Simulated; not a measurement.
# Simulated STM of Ir(100)-(3x1)-Pb surface alloy, part 2 of 3

Wanted: filled- and empty-state images of Ir(100)-(3x1)-Pb surface alloy.

Plane-wave DFT, PBE-D3(BJ), built-in PAW (the session's first sound run).

So far, work function, upper face (eV): step 2 (relaxation) 4.41.

## (3) Images and spectra

This step: plane-wave DFT, PBE-D3(BJ), built-in PAW; Tersoff-Hamann images.

In the Tersoff-Hamann model the current follows the density of the states between the Fermi level and the bias, at the tip's place. That density is a faint tail, so the mesh is dense, empty bands are added and converged tightly, and narrow windows give the spectrum.

input.yaml

```yaml
crystal:
  lattice:
    - [8.1458701193, 0.0, 0.0]
    - [0.0, 2.7152900398, 0.0]
    - [0.0, 0.0, 23.14]
  atoms:
    - { symbol: Ir, position: [0.1666666667, 0.5, 0.3673292999] }
    - { symbol: Ir, position: [0.5000000017, 0.5, 0.3673292999] }
    - { symbol: Ir, position: [0.8333333317, 0.5, 0.3673292999] }
    - { symbol: Ir, position: [1.7e-09, 0.0, 0.4503025065] }
    - { symbol: Ir, position: [0.3333333317, 0.0, 0.4503025065] }
    - { symbol: Ir, position: [0.6666666667, 0.0, 0.4503025065] }
    - { symbol: Ir, position: [0.1666666667, 0.5, 0.5323455362] }
    - { symbol: Ir, position: [0.5031636273, 0.5, 0.5336905007] }
    - { symbol: Ir, position: [0.8301697061, 0.5, 0.5336905007] }
    - { symbol: Ir, position: [0.0039625548, 0.0, 0.612784902] }
    - { symbol: Ir, position: [0.3293707786, 0.0, 0.612784902] }
    - { symbol: Pb, position: [0.6666666667, 0.0, 0.6444293913] }
kpoints:
  mp_grid: { grid: [8, 22, 1] }
hamiltonian:
  xc: pbe
  dispersion: d3bj
scf:
  occupations: { method: fermi_dirac, width: 0.05 }
  convergence: { dr2_threshold: 1.0e-09 }
  n_extra_bands: 25
efield:
  axis: 3
  dipole_correction: true
  ramp_position: 0.97
  ramp_width: 0.06
output:
  band_densities:
    - { e_range: [-0.3, 0] }
    - { e_range: [-1.0, 0] }
    - { e_range: [-2.0, 0] }
    - { e_range: [0, 0.3] }
    - { e_range: [0, 1.0] }
    - { e_range: [0, 2.0] }
    - { e_range: [-2.0, -1.8] }
    - { e_range: [-1.8, -1.6] }
    - { e_range: [-1.6, -1.4] }
    - { e_range: [-1.4, -1.2] }
    - { e_range: [-1.2, -1.0] }
    - { e_range: [-1.0, -0.8] }
    - { e_range: [-0.8, -0.6] }
    - { e_range: [-0.6, -0.4] }
    - { e_range: [-0.4, -0.2] }
    - { e_range: [-0.2, 0.0] }
    - { e_range: [0.0, 0.2] }
    - { e_range: [0.2, 0.4] }
    - { e_range: [0.4, 0.6] }
    - { e_range: [0.6, 0.8] }
    - { e_range: [0.8, 1.0] }
    - { e_range: [1.0, 1.2] }
    - { e_range: [1.2, 1.4] }
    - { e_range: [1.4, 1.6] }
    - { e_range: [1.6, 1.8] }
    - { e_range: [1.8, 2.0] }
  band_residual_tolerance: 0.0001
  dos: { projected: true, e_range: [-5, 4] }
  write_potential: true
  write_density: true
  volumetric_format: npy
```

The run is started by

```bash
$ dft run input.yaml --threads 4 --pin off --max-ram 6144MiB --backend cpu --events-out ev --progress --plain --runs-dir out
```

Numbers of over 12 decimals in the logs are rounded to 6 here.

Output:

```text
[...]
Crystal: 12 atoms, lattice volume = 511.820 Å³
Basis set: ecut = 420 eV, 10107 PW (Γ)
Bands: 126, of which v1, the nominal top of the filled ones, is band 101 counted from 1 (100 counted from 0)
Symmetry: 4 space group operations
[...]
k-points: 60 of 176
[...]
SCF iter   1: F=—  HF=-143193.587068 eV  |F-HF|=—  |Δ(HF+E_count)|=         —  Δρ=8.99e-3  dr2=2.84e0  ethr=1.77e-3  p=0.146 e·Å  D=5.18e-2 V/Å  ΔV_dip=-1.20 eV  dr2_dipole=1.96e-1  V_vac-E_F(+/−)=4.03/5.23 eV  ⟨swp⟩=7.8  Hψ=34990  notcnv=0  defer=255
[...]
SCF iter  11: F=-143193.479435 eV  HF=-143193.479435 eV  |F-HF|=4.37e-10  |Δ(HF+E_count)|=   1.54e-8  Δρ=2.93e-7  dr2=9.91e-10  ethr=1.00e-12  p=0.135 e·Å  D=4.76e-2 V/Å  ΔV_dip=-1.10 eV  dr2_dipole=1.20e-11  V_vac-E_F(+/−)=4.42/5.52 eV  ⟨swp⟩=21.2  Hψ=33786  notcnv=0
SCF 1 converged in 11 iterations: F = -143193.479435 eV  dr2 = 9.91e-10
[...]
NSCF: frozen V_eff on 13 k-points
efield: sawtooth ramp at fractional position 0.9700 (kept from the solve that this one continues, or follows in the run), width 0.0600; the density the first Hamiltonian is built on has a dipole p = 0.135 e·Å; the dipole correction subtracts the counter field D = 4.76e-2 V/Å, which shifts the + side's vacuum level by -1.10 eV against the − side's; the planar-averaged density in the ramp window peaks in size at 3.1e-6 e/Å³
WARN: The output density's exchange-correlation potential varies sharply where the density is thin. Do not read a vacuum level from v_tot or v_xc, or from such a field of the output density. On a cell that repeats whose density bears no net charge and no dipole along the vacuum's axis use v_es (v_loc + v_h of the components); under efield.dipole_correction with no amplitude use v_es + v_field, which holds any externa [...]
SCF converged after 11 iterations
Free energy (F): -143193.479435 eV
[...]
Internal energy: -143193.368846 eV  (E = F + TS)
E sigma→0 (E₀):  -143193.424141 eV
Entropy (-TS):   -0.110588 eV (-9.216 meV/atom)
Fermi energy:    5.232909 eV
Dipole field:    D = 0.047601 V/Å  (p = 0.134639 e·Å, saw-weighted, corrected)
Work function:   Φ+ = 4.4228 eV   Φ− = 5.5243 eV
[...]
--- Band table (eV; the first three rows and the last of 60) ---
  k-point 0: bands = [... 97 lower, 4.7466, 4.8771, 4.9976, 5.1194, 5.2511, 5.3722, 5.4989, 5.6103, ... 21 higher]
  k-point 1: bands = [... 97 lower, 4.7800, 4.8859, 4.9844, 5.0161, 5.1545, 5.2243, 5.4476, 5.5220, ... 21 higher]
  k-point 2: bands = [... 97 lower, 4.5632, 4.8004, 4.8026, 4.9777, 5.1736, 5.2327, 5.3394, 5.4143, ... 21 higher]
  k-point 59: bands = [... 97 lower, 5.6146, 5.6751, 5.7929, 5.9472, 6.1937, 6.5449, 6.7584, 6.8651, ... 21 higher]
--- Band densities, each state counted as filled ---
  window                                       electrons  max residual (eV)  cut levels
  e_range: [-0.3, 0]                            4.159091             4.3e-6           0
  e_range: [-1, 0]                             14.977273             4.3e-6           0
  e_range: [-2, 0]                             29.920455             4.3e-6           0
  e_range: [0, 0.3]                             4.534091             5.0e-5           0
  e_range: [0, 1]                              14.579545             5.0e-5           0
  e_range: [0, 2]                              21.727273             4.7e-5           0
  e_range: [-2, -1.8]                           3.238636             1.9e-6           0
  e_range: [-1.8, -1.6]                         2.965909             2.0e-6           0
  e_range: [-1.6, -1.4]                         2.488636             1.9e-6           0
  e_range: [-1.4, -1.2]                         3.318182             1.8e-6           0
  e_range: [-1.2, -1]                           2.931818             1.9e-6           0
  e_range: [-1, -0.8]                           3.170455             1.6e-6           0
  e_range: [-0.8, -0.6]                         2.511364             1.6e-6           0
  e_range: [-0.6, -0.4]                         3.409091             2.3e-6           0
  e_range: [-0.4, -0.2]                         3.215909             2.6e-6           0
  e_range: [-0.2, 0]                            2.670455             4.3e-6           0
  e_range: [0, 0.2]                             2.897727             5.0e-5           0
  e_range: [0.2, 0.4]                           3.068182             4.7e-5           0
  e_range: [0.4, 0.6]                           2.647727             4.8e-5           0
  e_range: [0.6, 0.8]                           2.772727             3.4e-5           0
  e_range: [0.8, 1]                             3.193182             3.3e-5           0
  e_range: [1, 1.2]                             2.443182             3.2e-5           0
  e_range: [1.2, 1.4]                           1.795455             3.5e-5           0
  e_range: [1.4, 1.6]                           1.272727             3.1e-5           0
  e_range: [1.6, 1.8]                           0.875000             3.3e-5           0
  e_range: [1.8, 2]                             0.761364             2.6e-5           0
```

It took 3.1 min on 4 threads of Intel Xeon Platinum 8259CL at 2.50GHz (Skylake/Cascade Lake), shared host; peak memory 4.2 GiB.

Numbers from this step:

```
energy at zero smearing        : -143193.4241 eV
work function, upper face      : 4.423 eV
work function, lower face      : 5.524 eV
dipole along the normal        : 0.1346 e·Å
decay constant at -0.3 V       : 1.169 Å⁻¹
decay constant at -1 V         : 1.191 Å⁻¹
decay constant at -2 V         : 1.225 Å⁻¹
decay constant at +0.3 V       : 1.188 Å⁻¹
decay constant at +1 V         : 1.093 Å⁻¹
decay constant at +2 V         : 0.9540 Å⁻¹
step between the vacuum levels : -1.101 eV
```

Tip height over the top atom over a1 and a2. Constant current at the density 1.823e-04 e/Å^3, sample bias +0.3 V.

Ten even steps from '0' (1.97 Å) to '9' (2.89 Å):
```
443322233444444578999998754444
443322233444444578999998754444
443322233444444568999998654444
433222223344434568999998654344
333211123333334568999998654333
332211122333333467899987643333
322110112233323467899987643233
222100012222223467899987643222
221100011222222467899987642222
221100011222222467899987642222
221100011222222467899987642222
222100012222223467899987643222
322110112233323467899987643233
332211122333333467899987643333
333211123333334568999998654333
433222223344434568999998654344
443322233444444568999998654444
443322233444444578999998754444
443322233444444578999998754444
444322234444444578999998754444
```
Columns: a1 from 0 to 0.967; rows upwards: a2 from 0 to 0.95.

Tip height over the top atom over a1 and a2. Constant current at the density 5.358e-06 e/Å^3, sample bias +0.3 V.

Values in Å, 12 rows by 16 columns, each cell a mean:
```
3.81 3.76 3.73 3.73 3.77 3.81 3.86 3.96 4.10 4.22 4.28 4.27 4.20 4.08 3.95 3.86
3.80 3.75 3.72 3.72 3.76 3.80 3.86 3.95 4.09 4.21 4.28 4.27 4.20 4.07 3.94 3.85
3.78 3.74 3.70 3.71 3.74 3.79 3.84 3.94 4.09 4.21 4.28 4.27 4.19 4.07 3.93 3.84
3.76 3.72 3.68 3.69 3.72 3.77 3.83 3.93 4.08 4.21 4.27 4.27 4.19 4.06 3.92 3.82
3.75 3.71 3.67 3.67 3.71 3.76 3.82 3.92 4.08 4.20 4.27 4.26 4.19 4.05 3.91 3.81
3.74 3.70 3.66 3.67 3.71 3.75 3.81 3.92 4.07 4.20 4.27 4.26 4.19 4.05 3.90 3.80
3.75 3.70 3.67 3.67 3.71 3.75 3.81 3.92 4.07 4.20 4.27 4.26 4.19 4.05 3.91 3.80
3.76 3.71 3.68 3.68 3.72 3.77 3.82 3.93 4.08 4.20 4.27 4.27 4.19 4.06 3.91 3.81
3.77 3.73 3.69 3.70 3.73 3.78 3.84 3.94 4.08 4.21 4.27 4.27 4.19 4.06 3.92 3.83
3.79 3.75 3.71 3.71 3.75 3.80 3.85 3.95 4.09 4.21 4.28 4.27 4.20 4.07 3.94 3.84
3.80 3.76 3.72 3.73 3.76 3.81 3.86 3.96 4.10 4.22 4.28 4.27 4.20 4.08 3.94 3.85
3.81 3.76 3.73 3.73 3.77 3.81 3.87 3.96 4.10 4.22 4.28 4.27 4.20 4.08 3.95 3.86
```
Columns: a1 from 0 to 0.967; rows upwards: a2 from 0 to 0.95.

Tip height over the top atom over a1 and a2. Constant current at the density 2.255e-05 e/Å^3, sample bias +1 V.

Values in Å, 12 rows by 16 columns, each cell a mean:
```
3.84 3.80 3.77 3.77 3.81 3.85 3.90 3.98 4.09 4.18 4.23 4.23 4.17 4.07 3.97 3.90
3.84 3.79 3.77 3.77 3.80 3.84 3.90 3.98 4.09 4.18 4.23 4.23 4.17 4.07 3.97 3.89
3.83 3.79 3.76 3.76 3.79 3.84 3.89 3.97 4.08 4.18 4.23 4.22 4.17 4.07 3.96 3.89
3.82 3.78 3.75 3.75 3.78 3.83 3.88 3.97 4.08 4.17 4.22 4.22 4.16 4.06 3.96 3.88
3.81 3.77 3.74 3.75 3.78 3.82 3.88 3.96 4.08 4.17 4.22 4.22 4.16 4.06 3.95 3.87
3.81 3.77 3.74 3.74 3.77 3.82 3.88 3.96 4.07 4.17 4.22 4.22 4.16 4.06 3.95 3.87
3.81 3.77 3.74 3.74 3.77 3.82 3.88 3.96 4.07 4.17 4.22 4.22 4.16 4.06 3.95 3.87
3.82 3.77 3.75 3.75 3.78 3.82 3.88 3.97 4.08 4.17 4.22 4.22 4.16 4.06 3.96 3.87
3.83 3.78 3.76 3.76 3.79 3.83 3.89 3.97 4.08 4.18 4.23 4.22 4.16 4.07 3.96 3.88
3.83 3.79 3.76 3.77 3.80 3.84 3.90 3.98 4.09 4.18 4.23 4.22 4.17 4.07 3.97 3.89
3.84 3.80 3.77 3.77 3.80 3.85 3.90 3.98 4.09 4.18 4.23 4.23 4.17 4.07 3.97 3.90
3.84 3.80 3.77 3.78 3.81 3.85 3.91 3.98 4.09 4.18 4.23 4.23 4.17 4.08 3.97 3.90
```
Columns: a1 from 0 to 0.967; rows upwards: a2 from 0 to 0.95.

Tip height over the top atom over a1 and a2. Constant current at the density 1.815e-03 e/Å^3, sample bias +2 V.

Values in Å, 12 rows by 16 columns, each cell a mean:
```
2.18 2.09 2.00 2.01 2.10 2.19 2.27 2.41 2.66 2.87 2.97 2.96 2.84 2.63 2.39 2.26
2.16 2.07 1.98 1.99 2.08 2.17 2.25 2.39 2.65 2.85 2.96 2.95 2.83 2.61 2.37 2.24
2.13 2.03 1.94 1.95 2.05 2.14 2.22 2.37 2.63 2.84 2.94 2.93 2.81 2.59 2.35 2.21
2.09 1.98 1.88 1.90 2.00 2.10 2.18 2.33 2.60 2.82 2.92 2.91 2.79 2.56 2.31 2.17
2.05 1.95 1.84 1.85 1.96 2.06 2.15 2.31 2.58 2.80 2.91 2.90 2.78 2.54 2.28 2.13
2.03 1.93 1.82 1.83 1.94 2.05 2.13 2.29 2.57 2.79 2.90 2.89 2.77 2.53 2.27 2.12
2.04 1.93 1.83 1.84 1.95 2.05 2.14 2.30 2.58 2.80 2.90 2.90 2.77 2.54 2.28 2.13
2.07 1.97 1.87 1.88 1.98 2.08 2.16 2.32 2.60 2.81 2.92 2.91 2.78 2.56 2.30 2.15
2.11 2.01 1.92 1.93 2.03 2.12 2.20 2.35 2.62 2.83 2.93 2.92 2.80 2.58 2.33 2.19
2.15 2.05 1.96 1.97 2.07 2.16 2.24 2.39 2.64 2.85 2.95 2.94 2.82 2.61 2.37 2.23
2.17 2.08 1.99 2.00 2.09 2.18 2.26 2.41 2.66 2.86 2.96 2.95 2.84 2.62 2.39 2.25
2.18 2.09 2.01 2.02 2.11 2.19 2.27 2.42 2.67 2.87 2.97 2.96 2.84 2.63 2.40 2.26
```
Columns: a1 from 0 to 0.967; rows upwards: a2 from 0 to 0.95.

Density over a1 and a2. Constant height 4 Å over the top atom, sample bias +0.3 V.

Ten even steps from '0' (0.25 × 1e-5 e/Å³) to '9' (1.11 × 1e-5 e/Å³):
```
100000000011123457899987543211
100000000011123457899987543211
100000000011123457899987543211
000000000001123457899987543211
000000000001122457899987542211
000000000001122456899986542211
000000000001112356899986532111
000000000000112356899986532110
000000000000112356899986532110
000000000000112356899986532110
000000000000112356899986532110
000000000000112356899986532110
000000000001112356899986532111
000000000001122456899986542211
000000000001122457899987542211
000000000001123457899987543211
100000000011123457899987543211
100000000011123457899987543211
100000000011123457899987543211
100000000011123457899987543211
```
Columns: a1 from 0 to 0.967; rows upwards: a2 from 0 to 0.95.

Table of local density of states 4 A over the top atom by energy, zero at the Fermi level; values in e/(Å³ eV):

| energy (eV) | mean over the cell | over Pb (atom 12) | over Ir (atom 10) |
| --- | --- | --- | --- |
| -1.90 | 4.9e-6 | 1.2e-5 | 2.4e-6 |
| -1.70 | 6.6e-6 | 1.3e-5 | 3.9e-6 |
| -1.50 | 6.8e-6 | 1.3e-5 | 4.1e-6 |
| -1.30 | 6.6e-6 | 9.6e-6 | 5.6e-6 |
| -1.10 | 1.3e-5 | 1.3e-5 | 1.4e-5 |
| -0.90 | 1.5e-5 | 2.2e-5 | 1.2e-5 |
| -0.70 | 7.3e-6 | 1.0e-5 | 6.7e-6 |
| -0.50 | 1.3e-5 | 1.9e-5 | 1.1e-5 |
| -0.30 | 1.8e-5 | 2.8e-5 | 1.4e-5 |
| -0.10 | 1.7e-5 | 2.8e-5 | 1.4e-5 |
| 0.10 | 2.0e-5 | 4.4e-5 | 1.2e-5 |
| 0.30 | 2.0e-5 | 3.5e-5 | 1.5e-5 |
| 0.50 | 2.1e-5 | 2.8e-5 | 1.9e-5 |
| 0.70 | 2.3e-5 | 3.3e-5 | 2.0e-5 |
| 0.90 | 2.8e-5 | 5.8e-5 | 1.7e-5 |
| 1.10 | 3.7e-5 | 8.3e-5 | 1.8e-5 |
| 1.30 | 5.2e-5 | 1.1e-4 | 2.9e-5 |
| 1.50 | 1.1e-4 | 2.5e-4 | 5.3e-5 |
| 1.70 | 1.0e-4 | 2.2e-4 | 5.4e-5 |
| 1.90 | 1.4e-4 | 2.9e-4 | 6.8e-5 |

States from -1 to 0 eV. The planar mean of the window's density by height over the top atom:

| height over the top atom (Å) | planar mean of the window's density (e/Å³) |
| --- | --- |
| 1.50 | 0.00442 |
| 1.75 | 0.00257 |
| 2.00 | 0.00148 |
| 2.25 | 8.4e-4 |
| 2.50 | 4.7e-4 |
| 2.75 | 2.7e-4 |
| 3.00 | 1.5e-4 |
| 3.25 | 8.3e-5 |
| 3.50 | 4.6e-5 |
| 3.75 | 2.5e-5 |
| 4.00 | 1.4e-5 |
| 4.25 | 7.7e-6 |
| 4.50 | 4.2e-6 |
| 4.75 | 2.3e-6 |
| 5.00 | 1.3e-6 |
| 5.25 | 7.0e-7 |
| 5.50 | 3.8e-7 |
| 5.75 | 2.1e-7 |
| 6.00 | 1.1e-7 |
| 6.25 | 6.3e-8 |
| 6.50 | 3.5e-8 |
| 6.75 | 1.9e-8 |

Projected DOS per atom over height of the atomic layer and energy from the Fermi level. Layers: Ir3 Ir3 Ir3 Ir2 Pb from below.

Ten even steps from '0' (0.15 states/eV) to '9' (1.85 states/eV), each cell a mean:
```
00001
00003
00002
00003
00003
11112
23332
67651
66541
75571
95481
95581
94691
74570
94482
93372
63481
88892
66761
45862
55652
45550
```
Columns: height of the atomic layer (Å) from 8.5 to 14.9 (not evenly spaced); rows upwards: energy from the Fermi level (eV) from -4.97 to 3.92.

Band density in the ca plane at fractional y = 0.000, with atoms of Ir and Pb within 0.2 Å of it.

Values in Å⁻³, 12 rows by 16 columns, each cell a mean:
```
0.00 0.00 0.00 0.04 0.05 0.00 0.01 0.09 0.06 0.01 0.00 0.00 0.00 0.00 0.00 0.00
0.00 0.01 0.01 0.01 0.01 0.00 0.00 0.02 0.02 0.00 0.00 0.00 0.00 0.00 0.00 0.00
0.00 0.01 0.01 0.02 0.03 0.00 0.00 0.00 0.01 0.00 0.00 0.00 0.00 0.00 0.00 0.00
0.00 0.00 0.00 0.07 0.08 0.01 0.00 0.00 0.01 0.00 0.00 0.00 0.00 0.00 0.00 0.00
0.00 0.00 0.00 0.05 0.07 0.01 0.00 0.00 0.01 0.00 0.00 0.00 0.00 0.00 0.00 0.00
0.00 0.01 0.01 0.01 0.01 0.00 0.00 0.01 0.01 0.00 0.00 0.00 0.00 0.00 0.00 0.00
0.00 0.01 0.01 0.01 0.02 0.00 0.00 0.03 0.03 0.00 0.00 0.00 0.00 0.00 0.00 0.00
0.00 0.00 0.00 0.05 0.06 0.01 0.01 0.12 0.08 0.01 0.00 0.00 0.00 0.00 0.00 0.00
0.00 0.00 0.00 0.04 0.05 0.01 0.01 0.10 0.07 0.01 0.00 0.00 0.00 0.00 0.00 0.00
0.00 0.01 0.00 0.01 0.01 0.00 0.00 0.02 0.02 0.00 0.00 0.00 0.00 0.00 0.00 0.00
0.00 0.01 0.00 0.01 0.02 0.00 0.00 0.04 0.02 0.01 0.00 0.00 0.00 0.00 0.00 0.00
0.00 0.00 0.00 0.05 0.07 0.01 0.01 0.12 0.09 0.01 0.00 0.00 0.00 0.00 0.00 0.00
```
Columns run along c (16.0 Å, from fractional 0.28 to 0.97 of the cell), rows up along a (8.1 Å). Atoms in or near the plane, at fractional coordinates: Ir at (0.45, 0.00), Ir at (0.45, 0.33), Ir at (0.45, 0.67), Ir at (0.61, 0.00), Ir at (0.61, 0.33), Pb at (0.64, 0.67).

Band density in the ca plane at fractional y = 0.000, with atoms of Ir and Pb within 0.2 Å of it.

Values in Å⁻³, 12 rows by 16 columns, each cell a mean:
```
0.01 0.02 0.02 0.13 0.18 0.02 0.04 0.28 0.21 0.03 0.00 0.00 0.00 0.00 0.00 0.00
0.01 0.04 0.03 0.03 0.03 0.01 0.01 0.04 0.06 0.01 0.00 0.00 0.00 0.00 0.00 0.00
0.01 0.04 0.03 0.06 0.08 0.01 0.02 0.01 0.02 0.01 0.00 0.00 0.00 0.00 0.00 0.00
0.01 0.02 0.02 0.23 0.26 0.03 0.01 0.01 0.02 0.01 0.00 0.00 0.00 0.00 0.00 0.00
0.01 0.02 0.02 0.16 0.21 0.02 0.01 0.01 0.02 0.01 0.00 0.00 0.00 0.00 0.00 0.00
0.01 0.04 0.03 0.03 0.04 0.01 0.02 0.02 0.03 0.01 0.00 0.00 0.00 0.00 0.00 0.00
0.01 0.04 0.02 0.05 0.06 0.01 0.01 0.07 0.09 0.01 0.00 0.00 0.00 0.00 0.00 0.00
0.01 0.02 0.02 0.18 0.23 0.03 0.05 0.39 0.28 0.03 0.00 0.00 0.00 0.00 0.00 0.00
0.01 0.02 0.02 0.15 0.18 0.02 0.04 0.32 0.25 0.03 0.00 0.00 0.00 0.00 0.00 0.00
0.01 0.04 0.02 0.03 0.04 0.01 0.02 0.05 0.05 0.02 0.00 0.00 0.00 0.00 0.00 0.00
0.01 0.03 0.02 0.05 0.07 0.02 0.02 0.11 0.08 0.02 0.00 0.00 0.00 0.00 0.00 0.00
0.01 0.02 0.02 0.20 0.22 0.03 0.05 0.41 0.32 0.04 0.00 0.00 0.00 0.00 0.00 0.00
```
Columns run along c (16.0 Å, from fractional 0.28 to 0.97 of the cell), rows up along a (8.1 Å). Atoms in or near the plane, at fractional coordinates: Ir at (0.45, 0.00), Ir at (0.45, 0.33), Ir at (0.45, 0.67), Ir at (0.61, 0.00), Ir at (0.61, 0.33), Pb at (0.64, 0.67).

Band density in the ca plane at fractional y = 0.000, with atoms of Ir and Pb within 0.2 Å of it.

Ten steps, logarithmic in the rise over the least value, from '0' (0.0 Å⁻³) to '9' (1.0 Å⁻³), each cell a mean:
```
01233323588887421258998864210000000000000000
12334433457764322235788653210000000000000000
12345543235542233323466543210000000000000000
12345543224432234332344433210000000000000000
12344443245653334432233333210000000000000000
11234433467865433322222333221000000000000000
01233323688887521222213432321000000000000000
01223323688898521122213432321000000000000000
11234433467876433322222333221000000000000000
12344443346653334332233333210000000000000000
12345543224432234332344433210000000000000000
12345543234542233322455543210000000000000000
12334433356764322235677653210000000000000000
01233323578887421258988864210000000000000000
01223223688898521269999974210000000000000000
01233333577876422258998864210000000000000000
12344443356754333335777653210000000000000000
12345543234532234322455543210000000000000000
12345543234432234322445543210000000000000000
12344443346754333335776653210000000000000000
01233333577876422257998864210000000000000000
01223323688898521269999974210000000000000000
```
Columns run along c (16.0 Å, from fractional 0.28 to 0.97 of the cell), rows up along a (8.1 Å). Atoms in or near the plane, at fractional coordinates: Ir at (0.45, 0.00), Ir at (0.45, 0.33), Ir at (0.45, 0.67), Ir at (0.61, 0.00), Ir at (0.61, 0.33), Pb at (0.64, 0.67).

By hand: a state at energy E under a flat barrier decays with κ = 0.512 √(barrier in eV) Å⁻¹. For the window at +0.3 V the mean barrier is 4.42 − (+0.15) = 4.27 eV, so κ = 1.06 Å⁻¹ for states at the zone centre; the fit gives 1.19 Å⁻¹. It is larger, as for states with momentum along the surface, which decay faster.

Over the biases and setpoints the corrugation runs from 0.32 to 1.2 Å.

(Continued in part 3 of 3.)

[Logs are printed without paths, hosts, clocks, repeated set-up lines and the standing remarks that a program may print on its own settings, such as how far it seeks lower states.]

[Hosts, paths, dates, database ids (printed as entryN), source tags and the programs' standing remarks are cut or masked in the printed files.]
